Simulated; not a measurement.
Entries from a set of simulations; values are calculated unless marked as measured.

```cif
data_tc5pt22
_symmetry_space_group_name_H-M 'P 1'
_symmetry_Int_Tables_number 1
_cell_length_a 2.7731
_cell_length_b 2.7731
_cell_length_c 77.3721
_cell_angle_alpha 90.000
_cell_angle_beta 90.000
_cell_angle_gamma 120.000
_cell_volume 515.30
loop_
_atom_site_label
_atom_site_type_symbol
_atom_site_fract_x
_atom_site_fract_y
_atom_site_fract_z
_atom_site_occupancy
Pt1 Pt 0.00000 0.00000 0.09047 1
Pt2 Pt 0.33333 0.66667 0.11974 1
Pt3 Pt 0.66667 0.33333 0.14900 1
Pt4 Pt 0.00000 0.00000 0.17827 1
Pt5 Pt 0.33333 0.66667 0.20753 1
Pt6 Pt 0.66667 0.33333 0.23679 1
Pt7 Pt 0.00000 0.00000 0.26606 1
Pt8 Pt 0.33333 0.66667 0.29532 1
Pt9 Pt 0.66667 0.33333 0.32459 1
Pt10 Pt 0.00000 0.00000 0.35385 1
Pt11 Pt 0.33333 0.66667 0.38312 1
Tc12 Tc 0.66667 0.33333 0.44774 1
Tc13 Tc 0.33333 0.66667 0.47549 1
Tc14 Tc 0.66667 0.33333 0.50323 1
Tc15 Tc 0.33333 0.66667 0.53098 1
Tc16 Tc 0.66667 0.33333 0.55872 1
Pt17 Pt 0.00000 0.00000 0.61688 1
Pt18 Pt 0.33333 0.66667 0.64615 1
Pt19 Pt 0.66667 0.33333 0.67541 1
Pt20 Pt 0.00000 0.00000 0.70468 1
Pt21 Pt 0.33333 0.66667 0.73394 1
Pt22 Pt 0.66667 0.33333 0.76321 1
Pt23 Pt 0.00000 0.00000 0.79247 1
Pt24 Pt 0.33333 0.66667 0.82173 1
Pt25 Pt 0.66667 0.33333 0.85100 1
Pt26 Pt 0.00000 0.00000 0.88026 1
Pt27 Pt 0.33333 0.66667 0.90953 1
_calc_subject 'Pt(111) / 5.0 Å / 5 layers Tc(0001) / 4.5 Å / Pt(111): current against voltage'
_calc_method 'plane-wave DFT, PBE, PAW files; density and current solved under bias between two reservoirs (Landauer), atoms on ideal sites; PAW set dft+soft_1'
_calc_program 'unnamed code'
_calc_settings_of_one_run 'cutoff 500 eV, 8×8×1 k-mesh, Fermi-Dirac occupations, smearing width 0.1 eV, lead face Pt(111), film Tc(0001), film layers 5, gap left 5 Å, gap right 4.5 Å, PAW set dft+soft 1'
_calc_cost '2 runs, 32 min in all on 4 threads of Arm Neoverse V1, shared host (the runs of this entry)'
_calc_notes 'The program’s warnings: xc potential rough in thin density. On every other k-point the current with the probe differs by up to 4.9 % (at 0.5 V), a sign, though no proof, that the mesh serves. Spin-orbit coupling is left out, which matters for Pt.'
_calc_conductance_at_0_v_with_the_probe '8.5e13 S/m²'
_calc_current_density_at_0p5_v_with_the_probe '4.27e13 A/m²'
_calc_voltage_drop_at_0p5_v_with_the_probe '0.491 V'
```

[Logs are printed without paths, hosts, clocks, repeated set-up lines and the standing remarks that a program may print on its own settings, such as how far it seeks lower states.]

[Hosts, paths, dates, database ids (printed as entryN), source tags and the programs' standing remarks are cut or masked in the printed files.]
